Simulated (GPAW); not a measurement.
## 1T-TaS2 monolayer: dipole along the normal against field, fitted and tested on a withheld row

System: 1T-TaS2 monolayer, 2 S and 1 Ta in the cell. Cell as run: a = 3.379, b = 3.379, c = 17.072 Å, angles 90.0, 90.0, 120.0°, 3 atoms. From the study “Screening of a field by 1T-TaS2 monolayer”.

Method: GPAW, PAW setups; layer in a repeated cell with vacuum, relaxation of atoms and in-plane cell; induced dipole against applied field (GPAW 26.7.0). Settings shared by all rows: cutoff 400 eV. The cell holds an odd number of electrons, so without spin polarisation it must come out metallic and without a moment, whatever its true state. The layer's cell and atoms come from the relaxation; spin-orbit coupling and temperature are left out.

The table, with one value held back:

```tsv
field (V/Å)	dipole along the normal (e·Å)
-0.2	-0.0543
-0.1	-0.0272
-0.05	-0.0136
0	0.0001
0.05	0.0136
0.1	0.0272
0.2	?
0.3	0.0815
```

Q: What dipole along the normal should the row at field = 0.2 V/Å hold? Fit a suitable law to the other rows.

**Law.** In a weak field the induced dipole is proportional to the field, so the points should lie on a straight line whose intercept is the permanent dipole. In symbols, p = c0 + c1 F, with dipole along the normal in e·Å.

**Fit.** Least squares on 7 rows: the means are 0.0142857 for F and 0.0039 for the value; the sums about the means are Sxx = 0.153571 and Sxy = 0.04172. So c1 = Sxy/Sxx = 0.271665 and c0 = 0.0039 − c1 × 0.0142857 = 1.9070e-5.

```tsv
field (V/Å)	computed	fit	computed − fit
-0.2	-0.0543	-0.05431	0.00001
-0.1	-0.0272	-0.02715	-0.00005
-0.05	-0.0136	-0.01356	-0.00004
0	0.0001	0.00002	0.00008
0.05	0.0136	0.01360	0.00000
0.1	0.0272	0.02719	0.00001
0.3	0.0815	0.08152	-0.00002
```

The slope, 0.272 e Å²/V, is the response of the cell; times 14.40 eV Å it is a polarisability volume α of 3.91 Å³. Over the cell's area of 9.89 Å², 4πα/A = 4.97 Å, which in a slab model is d (1 − 1/ε).

**Prediction.** At field = 0.2 V/Å the law predicts 0.05435 e·Å. The computed value is 0.0543 e·Å, within one unit of its last digit of the prediction. The row lies between fitted rows, so this is an interpolation. The miss is of the size of the rounding of the printed values.

Measured cost of this study's runs, whether or not they are used above (GPAW, whole script, PBE, TaS2, 3 atoms, k-mesh 9×9, cutoff 400 eV): 8 runs, 13 to 39 s each, on 1 thread of AMD EPYC 7B13 (Zen 3), shared host.

[Logs are printed without paths, hosts, clocks, repeated set-up lines and the standing remarks that a program may print on its own settings, such as how far it seeks lower states.]

[Hosts, paths, dates, database ids (printed as entryN), source tags and the programs' standing remarks are cut or masked in the printed files.]
